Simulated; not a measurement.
# Changing one interface of Ni/hBN/Cu

Aim: how does a layer inserted at one face change the conductance of Ni/hBN/Cu? The lower electrode is Ni fcc(111), the upper one Cu fcc(111); the barrier is hBN sheets (three sheets in the relaxed core). In the first transport cell, after relaxation, the nearest pair of electrode and barrier is Ni–N at 2.11 Å, along the normal, at the lower face and Cu–N at 3.10 Å, along the normal, too long for a bond, at the upper one. A gap without bonds adds to the barrier. Added layers are forced onto the same net, whatever their own spacing. All share a net of side 2.489 Å, which strains the lower electrode by +0.0 %, the upper one by -3.0 % and the barrier by -0.8 %, against typed lattice constants near PBE's. The first steps treat the bulk electrodes alone.

Program: an electronic-structure code. Level of theory: PBE+D3(BJ) DFT, plane waves, PAW files, in the first sound run; inputs show where later runs differ. Results are calculated unless marked as measured.

## (1) Set-up

It takes space group Fm-3m (No. 225, cubic). The conventional cell has a = 3.520 Å, b = 3.520 Å, c = 3.520 Å, α = 90.00°, β = 90.00°, γ = 90.00°. Nearest to Ni lie 12 Ni at 2.49 Å.

Coordinates:

```cif
data_structure
_symmetry_space_group_name_H-M 'Fm-3m'
_symmetry_Int_Tables_number 225
_cell_length_a 3.5200
_cell_length_b 3.5200
_cell_length_c 3.5200
_cell_angle_alpha 90.000
_cell_angle_beta 90.000
_cell_angle_gamma 90.000
_cell_volume 43.61
loop_
_atom_site_label
_atom_site_type_symbol
_atom_site_symmetry_multiplicity
_atom_site_Wyckoff_symbol
_atom_site_fract_x
_atom_site_fract_y
_atom_site_fract_z
_atom_site_occupancy
Ni1 Ni 4 a 0.00000 0.00000 0.00000 1
```

## (2) Layer spacing of the electrode, electrode Ni fcc(111), spin collinear

The electrode is held to the junction's net and relaxed along the normal; its spacing is used for the ideal lead layers.

Input file input.yaml:

```yaml
crystal:
  lattice:
    - [2.489, 0.0, 0.0]
    - [-1.2445, 2.15553723, 0.0]
    - [0.0, 0.0, 6.0968460536]
  atoms:
    - { symbol: Ni, position: [0.0, 0.0, 0.0], spin: 0.7 }
    - { symbol: Ni, position: [0.3333333333, 0.6666666667, 0.3333333333], spin: 0.7 }
    - { symbol: Ni, position: [0.6666666667, 0.3333333333, 0.6666666667], spin: 0.7 }
magnetization:
  spin_polarized: true
kpoints:
  mp_grid: { grid: [18, 18, 5] }
scf:
  occupations: { method: fermi_dirac, width: 0.1 }
  max_iter: 150
hamiltonian:
  xc: pbe
  dispersion: d3bj
relax:
  f_tol: 0.01
  max_steps: 40
  cell: { fix: [a, b, angles] }
```

Launch:

```console
$ dft run input.yaml --threads 4 --pin off --max-ram 12288MiB --backend cpu --events-out ev --progress --plain --runs-dir out
```

Numbers of over 12 decimals in the logs are rounded to 6 here.

The program printed:

```text
Engine: dft, x86_64-unknown-linux-gnu
Pseudopotentials: kind: paw
Pseudopotential: Ni, paw, valence charge 18, recommended cutoff 420 eV (normal), Ni.paw
Functional definition: PBE
  parameter kappa = 0.804
  parameter beta = 0.066725
  exchange = pbe_x(kappa = kappa, mu = beta*pi^2/3)
  correlation = pbe_c(beta = beta)
Crystal: 3 atoms, lattice volume = 32.710 Å³
Basis set: ecut = 420 eV, 591 PW (Γ), exchange–correlation on 36×36×90 points (8 copies of the dense FFT grid, shifted against one another)
Bands: 34, of which v1, the nominal top of the filled ones, is band 27 counted from 1 (26 counted from 0)
Symmetry: 36 space group operations
k-points: 165 of 1620
Non-local potential: Ni, projectors of the file, l = 0: 3, l = 1: 2, l = 2: 3, l = 3: 1
PAW form: soft (Blöchl's): semilocal exchange-correlation on the pseudo side does not see the compensation charge
PAW one-centre angular grid: Ni, 590 points (default); XC on 64 Gauss nodes
Initial density: superposition of atomic densities (chi_scale 0.1, normalization cell)
Starting moments: Σ|m| = 2.1 μB on 3 of 3 sites
Initial wavefunctions: pseudopotential atomic-orbital guess
Functional: x = pbe(κ = 0.804, μ = 0.219515), c = pbe(β = 0.066725)
iter 1 solved again at ethr=2.62e-3 eV; its pass at ethr=3.10e-3 eV (dr2=1.41e0 eV) is discarded
SCF iter   1: F=—  HF=-17518.201451 eV  |F-HF|=—  |Δ(HF+E_count)|=         —  Δρ=6.60e-2 (↑1.91e-2 ↓6.60e-2)  dr2=1.41e0  dr2_m=1.74e-1  M=2.180 μB ∫|m|=2.300 μB  β_m=0.30  ethr=2.62e-3  ⟨swp⟩=1.0  Hψ=49841  notcnv=0
Mixer restart at iter 1: flushing history
preconditioner: auto → Kerker (q_TF=auto, 2.966 Å⁻¹)  [metal: Δε(μ)=0.000 eV  Ē_g=8.896 eV  σ=0.100 eV  W_gap=0.00  n_scr=10 (ndim 8)  ℏωp=35.6 eV  f_vac=0.000  D(μ)=5.20/eV (n_scr^D=82)]
spin=Collinear: Kerker preconditioning applied to the charge; magnetization (m = ρ↑ − ρ↓) channel mixes plain (no charge-response kernel on spin).
SCF iter   2: F=—  HF=-17518.107611 eV  |F-HF|=—  |Δ(HF+E_count)|=   9.38e-2  Δρ=2.52e-2 (↑2.52e-2 ↓1.60e-2)  dr2=3.92e-2  dr2_m=9.02e-2  M=2.143 μB ∫|m|=2.298 μB  β_m=0.31  ethr=2.62e-3  ⟨swp⟩=2.0  Hψ=17303  notcnv=0
SCF iter   3: F=—  HF=-17519.052570 eV  |F-HF|=—  |Δ(HF+E_count)|=         —  Δρ=2.57e-2 (↑2.57e-2 ↓9.40e-3)  dr2=6.85e-2  dr2_m=6.42e-2  M=2.162 μB ∫|m|=2.351 μB  β_m=0.31  ethr=7.25e-5  ⟨swp⟩=2.0  Hψ=20652  notcnv=0  defer=161
Mixer restart at iter 3: flushing history
SCF iter   4: F=—  HF=-17519.684447 eV  |F-HF|=—  |Δ(HF+E_count)|=   6.32e-1  Δρ=1.81e-2 (↑1.81e-2 ↓7.18e-3)  dr2=7.65e-2  dr2_m=1.64e-2  M=2.090 μB ∫|m|=2.299 μB  β_m=0.66  ethr=7.25e-5  ⟨swp⟩=2.2  Hψ=18694  notcnv=0  defer=164
SCF iter   5: F=—  HF=-17520.550756 eV  |F-HF|=—  |Δ(HF+E_count)|=   8.66e-1  Δρ=1.11e-2 (↑4.20e-3 ↓1.11e-2)  dr2=5.00e-2  dr2_m=5.81e-3  M=1.929 μB ∫|m|=2.180 μB  β_m=0.83  ethr=7.25e-5  ⟨swp⟩=2.1  Hψ=22382  notcnv=0  defer=177
SCF iter   6: F=—  HF=-17520.623007 eV  |F-HF|=—  |Δ(HF+E_count)|=   7.23e-2  Δρ=5.87e-3 (↑2.04e-3 ↓5.87e-3)  dr2=1.33e-2  dr2_m=1.56e-3  M=1.887 μB ∫|m|=2.148 μB  β_m=0.85  ethr=7.25e-5  ⟨swp⟩=1.9  Hψ=15496  notcnv=0  defer=177
SCF iter   7: F=—  HF=-17520.633054 eV  |F-HF|=—  |Δ(HF+E_count)|=   1.00e-2  Δρ=3.09e-3 (↑2.70e-3 ↓3.09e-3)  dr2=4.94e-3  dr2_m=1.64e-5  M=1.879 μB ∫|m|=2.142 μB  β_m=0.64  ethr=2.47e-5  ⟨swp⟩=2.1  Hψ=18648  notcnv=0  defer=213
SCF iter   8: F=—  HF=-17520.631145 eV  |F-HF|=—  |Δ(HF+E_count)|=   1.91e-3  Δρ=7.46e-4 (↑7.46e-4 ↓5.25e-4)  dr2=1.74e-4  dr2_m=6.97e-6  M=1.875 μB ∫|m|=2.139 μB  β_m=0.82  ethr=9.15e-6  ⟨swp⟩=2.1  Hψ=15376  notcnv=0  defer=213
SCF iter   9: F=—  HF=-17520.631098 eV  |F-HF|=—  |Δ(HF+E_count)|=   4.73e-5  Δρ=3.34e-4 (↑2.81e-4 ↓3.34e-4)  dr2=5.65e-5  dr2_m=3.12e-7  M=1.873 μB ∫|m|=2.137 μB  β_m=0.83  ethr=3.23e-7  ⟨swp⟩=2.4  Hψ=18746  notcnv=0  defer=213
SCF iter  10: F=—  HF=-17520.631075 eV  |F-HF|=—  |Δ(HF+E_count)|=   2.28e-5  Δρ=7.29e-5 (↑4.80e-5 ↓7.29e-5)  dr2=2.46e-6  dr2_m=5.43e-8  M=1.872 μB ∫|m|=2.136 μB  β_m=0.92  ethr=1.05e-7  ⟨swp⟩=2.1  Hψ=15220  notcnv=0  defer=213
SCF iter  11: F=—  HF=-17520.631075 eV  |F-HF|=—  |Δ(HF+E_count)|=   7.58e-7  Δρ=6.53e-6 (↑4.51e-6 ↓6.53e-6)  dr2=2.25e-8  dr2_m=3.62e-10  M=1.872 μB ∫|m|=2.136 μB  β_m=0.96  ethr=4.56e-9  ⟨swp⟩=2.0  Hψ=15615  notcnv=0  defer=213
SCF iter  12: F=-17520.631075 eV  HF=-17520.631075 eV  |F-HF|=2.48e-9  |Δ(HF+E_count)|=   1.78e-9  Δρ=2.69e-6 (↑1.48e-6 ↓2.69e-6)  dr2=3.08e-9  dr2_m=1.32e-10  M=1.872 μB ∫|m|=2.136 μB  ethr=4.16e-11  ⟨swp⟩=2.2  Hψ=37797  notcnv=0
SCF 1 converged in 12 iterations: F = -17520.631075 eV  dr2 = 3.08e-9
  greatest PAW one-centre occupation: 1.001 electrons in one spin orbital (limit 2), on the Ni atom at site 2 (counted from 0), in its partial waves of l = 1
relax step   1: F+E_penalty+E_count = -17520.63107453 eV  Δ(F+E_penalty+E_count) = +0.000e0 eV  max|allowed force component| = 4.882e-27 eV/Å  Δτ_max = 0.0000 Å  P = -6.820 GPa  Ω = 32.710 Å³  fix = [a, b, alpha, beta, gamma]  reactions: a -6.846, b -6.846 GPa  (12 SCF iters, dr2 threshold 1.00e-7 eV, accepted)
Crystal: 3 atoms, lattice volume = 32.447 Å³
Initial density: handed on by an earlier stage of this run
Starting moments: Σ|m| = 2.1 μB on 3 of 3 sites; this step starts from the density that it was given
Initial wavefunctions: those handed on with the density
iter 1 solved again at ethr=2.70e-6 eV; its pass at ethr=3.10e-3 eV (dr2=1.46e-3 eV) is discarded
SCF iter   1: F=—  HF=-17520.640122 eV  |F-HF|=—  |Δ(HF+E_count)|=         —  Δρ=1.51e-3 (↑1.29e-3 ↓1.51e-3)  dr2=1.40e-3  dr2_m=1.80e-5  M=1.872 μB ∫|m|=2.133 μB  β_m=0.65  ethr=2.70e-6  ⟨swp⟩=2.0  Hψ=50726  notcnv=0
preconditioner: auto → none  [metal: Δε(μ)=0.003 eV  Ē_g=9.593 eV  σ=0.100 eV  W_gap=0.01  n_scr=2 (ndim 8)  ℏωp=35.7 eV  f_vac=0.000  D(μ)=4.88/eV (n_scr^D=82)]
SCF iter   2: F=—  HF=-17520.640629 eV  |F-HF|=—  |Δ(HF+E_count)|=   5.07e-4  Δρ=2.28e-3 (↑1.93e-3 ↓2.28e-3)  dr2=2.95e-3  dr2_m=1.32e-5  M=1.868 μB ∫|m|=2.129 μB  β_m=0.28  ethr=2.58e-6  ⟨swp⟩=2.0  Hψ=19981  notcnv=0  recentre
SCF iter   3: F=—  HF=-17520.639672 eV  |F-HF|=—  |Δ(HF+E_count)|=   9.57e-4  Δρ=3.95e-4 (↑1.73e-4 ↓3.95e-4)  dr2=2.02e-5  dr2_m=9.27e-6  M=1.870 μB ∫|m|=2.131 μB  β_m=0.54  ethr=2.58e-6  ⟨swp⟩=2.7  Hψ=20602  notcnv=0
SCF iter   4: F=—  HF=-17520.639832 eV  |F-HF|=—  |Δ(HF+E_count)|=   1.60e-4  Δρ=2.45e-4 (↑4.98e-5 ↓2.45e-4)  dr2=1.38e-5  dr2_m=4.35e-6  M=1.867 μB ∫|m|=2.128 μB  β_m=0.77  ethr=3.74e-8  ⟨swp⟩=2.0  Hψ=19508  notcnv=0
[...]
SCF iter   2: F=—  HF=-17520.645114 eV  |F-HF|=—  |Δ(HF+E_count)|=   9.41e-4  Δρ=3.05e-3 (↑2.60e-3 ↓3.05e-3)  dr2=5.26e-3  dr2_m=2.31e-5  M=1.859 μB ∫|m|=2.115 μB  β_m=0.28  ethr=4.54e-6  ⟨swp⟩=2.0  Hψ=20756  notcnv=0  recentre
SCF iter   3: F=—  HF=-17520.643398 eV  |F-HF|=—  |Δ(HF+E_count)|=   1.72e-3  Δρ=5.22e-4 (↑2.23e-4 ↓5.22e-4)  dr2=3.34e-5  dr2_m=1.62e-5  M=1.861 μB ∫|m|=2.118 μB  β_m=0.55  ethr=4.54e-6  ⟨swp⟩=2.8  Hψ=21153  notcnv=0
SCF iter   4: F=—  HF=-17520.643708 eV  |F-HF|=—  |Δ(HF+E_count)|=   3.10e-4  Δρ=3.30e-4 (↑6.65e-5 ↓3.30e-4)  dr2=2.46e-5  dr2_m=7.89e-6  M=1.857 μB ∫|m|=2.114 μB  β_m=0.77  ethr=6.18e-8  ⟨swp⟩=2.0  Hψ=19627  notcnv=0
SCF iter   5: F=—  HF=-17520.643803 eV  |F-HF|=—  |Δ(HF+E_count)|=   9.56e-5  Δρ=3.41e-4 (↑9.05e-5 ↓3.41e-4)  dr2=3.12e-5  dr2_m=5.31e-6  M=1.855 μB ∫|m|=2.113 μB  β_m=0.77  ethr=4.55e-8  ⟨swp⟩=1.7  Hψ=12945  notcnv=0
SCF iter   6: F=—  HF=-17520.643855 eV  |F-HF|=—  |Δ(HF+E_count)|=   5.11e-5  Δρ=9.10e-5 (↑2.53e-5 ↓9.10e-5)  dr2=5.34e-7  dr2_m=6.04e-7  M=1.853 μB ∫|m|=2.110 μB  β_m=0.89  ethr=4.55e-8  ⟨swp⟩=2.0  Hψ=18636  notcnv=0
SCF iter   7: F=—  HF=-17520.643855 eV  |F-HF|=—  |Δ(HF+E_count)|=   1.42e-7  Δρ=2.83e-5 (↑1.64e-5 ↓2.83e-5)  dr2=2.83e-7  dr2_m=2.22e-8  M=1.852 μB ∫|m|=2.109 μB  β_m=0.94  ethr=9.89e-10  ⟨swp⟩=2.0  Hψ=20409  notcnv=0
SCF iter   8: F=-17520.643855 eV  HF=-17520.643855 eV  |F-HF|=4.18e-8  |Δ(HF+E_count)|=   2.98e-7  Δρ=1.22e-5 (↑5.60e-6 ↓1.22e-5)  dr2=5.67e-8  dr2_m=4.14e-9  M=1.853 μB ∫|m|=2.109 μB  ethr=5.24e-10  ⟨swp⟩=3.0  Hψ=40392  notcnv=0
SCF 3 converged in 8 iterations: F = -17520.643855 eV  dr2 = 5.67e-8
relax step   3: F+E_penalty+E_count = -17520.64385495 eV  Δ(F+E_penalty+E_count) = -3.944e-3 eV  max|allowed force component| = 2.011e-27 eV/Å  Δτ_max = 0.0000 Å  P = -3.204 GPa  Ω = 32.105 Å³  energy of the carried Pulay correction = +2.207e-4 eV  fix = [a, b, alpha, beta, gamma]  reactions: a -4.956, b -4.956 GPa  (8 SCF iters, dr2 threshold 3.00e-7 eV, accepted)
[...]
relax step   4: F+E_penalty+E_count = -17520.64386901 eV  Δ(F+E_penalty+E_count) = -1.406e-5 eV  max|allowed force component| = 2.431e-27 eV/Å  Δτ_max = 0.0000 Å  P = -3.355 GPa  Ω = 32.129 Å³  energy of the carried Pulay correction = +2.119e-4 eV  fix = [a, b, alpha, beta, gamma]  reactions: a -5.035, b -5.035 GPa  (6 SCF iters, dr2 threshold 2.27e-7 eV, accepted)
Initial wavefunctions: pseudopotential atomic-orbital guess (no wavefunctions were taken with the density)
iter 1 solved again at ethr=2.12e-9 eV; its pass at ethr=3.10e-3 eV (dr2=1.15e-6 eV) is discarded
SCF iter   1: F=—  HF=-17520.643604 eV  |F-HF|=—  |Δ(HF+E_count)|=         —  Δρ=5.72e-5 (↑2.33e-5 ↓5.72e-5)  dr2=1.06e-6  dr2_m=1.06e-7  M=1.854 μB ∫|m|=2.111 μB  β_m=0.65  ethr=2.12e-9  ⟨swp⟩=4.2  Hψ=75686  notcnv=0
preconditioner: auto → none  [metal: Δε(μ)=0.002 eV  Ē_g=9.677 eV  σ=0.100 eV  W_gap=0.00  n_scr=2 (ndim 8)  ℏωp=35.9 eV  f_vac=0.000  D(μ)=4.83/eV (n_scr^D=80)]
SCF iter   2: F=—  HF=-17520.643603 eV  |F-HF|=—  |Δ(HF+E_count)|=   7.60e-7  Δρ=2.00e-5 (↑2.00e-5 ↓1.80e-5)  dr2=2.09e-7  dr2_m=2.42e-9  M=1.854 μB ∫|m|=2.111 μB  β_m=0.48  ethr=1.96e-9  ⟨swp⟩=2.1  Hψ=14183  notcnv=0
SCF iter   3: F=—  HF=-17520.643604 eV  |F-HF|=—  |Δ(HF+E_count)|=   2.35e-7  Δρ=1.91e-5 (↑1.91e-5 ↓1.86e-5)  dr2=2.23e-7  dr2_m=1.27e-9  M=1.854 μB ∫|m|=2.111 μB  β_m=0.41  ethr=3.88e-10  ⟨swp⟩=2.0  Hψ=20454  notcnv=0
SCF iter   4: F=—  HF=-17520.643604 eV  |F-HF|=—  |Δ(HF+E_count)|=   9.33e-9  Δρ=8.94e-6 (↑2.35e-6 ↓8.94e-6)  dr2=1.60e-8  dr2_m=5.75e-9  M=1.853 μB ∫|m|=2.111 μB  β_m=0.70  ethr=3.88e-10  ⟨swp⟩=2.0  Hψ=15383  notcnv=0
SCF iter   5: F=—  HF=-17520.643604 eV  |F-HF|=—  |Δ(HF+E_count)|=   2.10e-7  Δρ=6.04e-6 (↑1.13e-6 ↓6.04e-6)  dr2=6.20e-9  dr2_m=3.29e-9  M=1.853 μB ∫|m|=2.111 μB  β_m=0.85  ethr=2.96e-11  ⟨swp⟩=2.0  Hψ=18924  notcnv=0
SCF iter   6: F=—  HF=-17520.643604 eV  |F-HF|=—  |Δ(HF+E_count)|=   3.74e-8  Δρ=5.73e-7 (↑2.48e-7 ↓5.73e-7)  dr2=3.74e-11  dr2_m=4.03e-11  M=1.853 μB ∫|m|=2.110 μB  β_m=0.90  ethr=1.15e-11  ⟨swp⟩=2.0  Hψ=19844  notcnv=0
SCF iter   7: F=—  HF=-17520.643604 eV  |F-HF|=—  |Δ(HF+E_count)|=  8.00e-11  Δρ=2.99e-7 (↑1.80e-7 ↓2.99e-7)  dr2=4.23e-11  dr2_m=1.55e-12  M=1.853 μB ∫|m|=2.110 μB  β_m=0.95  ethr=1.00e-12  ⟨swp⟩=2.0  Hψ=15722  notcnv=0
SCF iter   8: F=—  HF=-17520.643604 eV  |F-HF|=—  |Δ(HF+E_count)|=  8.73e-11  Δρ=1.74e-7 (↑7.99e-8 ↓1.74e-7)  dr2=1.18e-11  dr2_m=7.76e-13  M=1.853 μB ∫|m|=2.110 μB  β_m=0.97  ethr=1.00e-12  ⟨swp⟩=1.0  Hψ=11220  notcnv=0
SCF iter   9: F=-17520.643604 eV  HF=-17520.643604 eV  |F-HF|=3.64e-12  |Δ(HF+E_count)|=  7.28e-12  Δρ=7.84e-8 (↑3.81e-8 ↓7.84e-8)  dr2=2.54e-12  dr2_m=1.39e-13  M=1.853 μB ∫|m|=2.110 μB  ethr=1.00e-12  ⟨swp⟩=4.0  Hψ=47073  notcnv=0
SCF 5 converged in 9 iterations: F = -17520.643604 eV  dr2 = 2.54e-12
relax step   5: F+E_penalty+E_count = -17520.64360388 eV  Δ(F+E_penalty+E_count) = +2.651e-4 eV  max|allowed force component| = 4.581e-29 eV/Å  Δτ_max = 0.0000 Å  P = -3.339 GPa  Ω = 32.129 Å³  fix = [a, b, alpha, beta, gamma]  reactions: a -5.026, b -5.026 GPa  stress off target by 3.47e-2 GPa on what of the cell is left free  SCF on the basis re-selected at this cell (its energy is not comparable with the rows above)  (9 SCF iters)
basis re-selected at this cell: Δ(F+E_penalty+E_count) = +2.651e-4 eV, ΔP = +0.016 GPa vs the last step (what re-selecting the basis moved, of the pressure what is left beyond the Pulay correction that the steps carried, after the strain that the cell walked since its last selection, with what the two solves' SCF thresholds leave and, on support functions, any second-order correction that the steps lacked; it is no m [...]
SCF converged after 9 iterations
Magnetization: 1.8533 μB (27.9266 up, 26.0734 down)
Absolute magnetization: 2.1128 μB (∫|ρ↑−ρ↓|, with the PAW one-centre terms)
Spin contamination: 0.0196 ħ² per cell (⟨S²⟩ above its minimum at these occupations)
Per-site moments (μB) at R_I (Å): [(0.655160, 1.014581), (0.655160, 1.014581), (0.655160, 1.014581)]
Free energy (F): -17520.643604 eV
Harris-Foulkes:  -17520.643604 eV  (|F-HF|=3.64e-12)
Internal energy: -17520.486595 eV  (E = F + TS)
E sigma→0 (E₀):  -17520.565099 eV
Entropy (-TS):   -0.157009 eV (-52.336 meV/atom)
Fermi energy:    18.538708 eV
--- Per-component energies (eV) ---
  E_band       = -834.864227
  E_kinetic    = 847.316954
  E_local      = -10233.883161  (includes V_loc(G=0)·N_el)
  E_nonlocal   = 1906.300701
  E_hartree    = 4274.203505
  E_xc         = -254.889792
  E_vxc        = -328.715756  (∫ρ·V_xc dr)
  E_paw        = -4888.485975  (= ΣΔE_a)
  E_vpaw       = -1574.291870  (= ΣTr[D̂ρ^β])
  E_aug_tail   = 0.001685  (compensation charges beyond the density's cutoff)
  E_ewald      = -9169.639184
  E_disp       = -1.411328  (pairwise vdW)
  E_smearing   = -0.157009  (= −TS)
  E_closure    = -0.000000  (closes the sum)
  Σ components = -17520.643604   (vs F -17520.643604, Δ=0.00e0)
--- Forces (eV/Å), atoms counted from 1 ---
  atom   1  Ni     0.00000000    -0.00000000     0.00000000
  atom   2  Ni    -0.00000000     0.00000000     0.00000000
  atom   3  Ni    -0.00000000    -0.00000000    -0.00000000
  max |Σ_I F_I| component: 6.42e-29 eV/Å
--- Stress (GPa, compression-positive) ---
       -5.025568      -0.000000       0.000000
        0.000000      -5.025568       0.000000
        0.000000       0.000000       0.034651
  P = ⅓ Tr σ = -3.3388 GPa (-33.388 kbar)
--- Relaxed structure (4 steps of the walk, 4 accepted, 1 SCFs on fresh bases) ---
  F+E_penalty+E_count = -17520.64360388 eV   max|allowed force component| = 4.581e-29 eV/Å   (the final SCF, on the basis selected at the relaxed cell)
  cell:  # Å, volume = 32.1285 Å³
    - [2.489000, 0, 0]
    - [-1.244500, 2.155537, 0]
    - [0, 0, 5.988398]
  atoms:
    - { symbol: Ni, position: [0, 0, 0] }
    - { symbol: Ni, position: [0.333333, 0.666667, 0.333333] }
    - { symbol: Ni, position: [0.666667, 0.333333, 0.666667] }
```

It took 47 s on 4 threads of Intel Xeon Platinum 8259CL at 2.50GHz (Skylake/Cascade Lake), shared host; peak memory 0.6 GiB.

Relaxation path:

| step | energy less that of the first step (eV) | largest force component (eV/Å) | pressure (GPa) | volume (Å³) |
| --- | --- | --- | --- | --- |
| 1 | 0.0000 | 0.0000 | -6.82 | 32.71 |
| 2 | -0.0088 | 0.0000 | -5.32 | 32.45 |
| 3 | -0.0128 | 0.0000 | -3.20 | 32.10 |
| 4 | -0.0128 | 0.0000 | -3.36 | 32.13 |
| 5* | -0.0125 | 0.0000 | -3.34 | 32.13 |

Relaxation steps marked * repeat the geometry before them on a plane-wave basis chosen anew for their cell, so energy and pressure can jump there.

The run keeps the 36 symmetry operations that it works with, so distortions that break them were not tested.

| cell as run | before | after | change |
| --- | --- | --- | --- |
| a (Å) | 2.489 | 2.489 | -0.0 % |
| b (Å) | 2.489 | 2.489 | -0.0 % |
| c (Å) | 6.097 | 5.988 | -1.8 % |
| volume (Å³/atom) | 10.90 | 10.71 | -1.8 % |

The relaxed structure:

```
Ni
1.0
     2.48900    0.00000    0.00000
    -1.24450    2.15554    0.00000
     0.00000    0.00000    5.98840
Ni
3
Direct
  0.00000 0.00000 0.00000
  0.33333 0.66667 0.33333
  0.66667 0.33333 0.66667
```

Numbers from this step:

- free energy: -17520.6436 eV
- Fermi energy: 18.54 eV
- magnetization: 1.853 μB
- absolute magnetization: 2.113 μB
- pressure: -3.339 GPa

The cell shrank by 1.8 % in volume.

(Part 1 of 9 ends here.)

[Logs are printed without paths, hosts, clocks, repeated set-up lines and the standing remarks that a program may print on its own settings, such as how far it seeks lower states.]

[Hosts, paths, dates, database ids (printed as entryN), source tags and the programs' standing remarks are cut or masked in the printed files.]
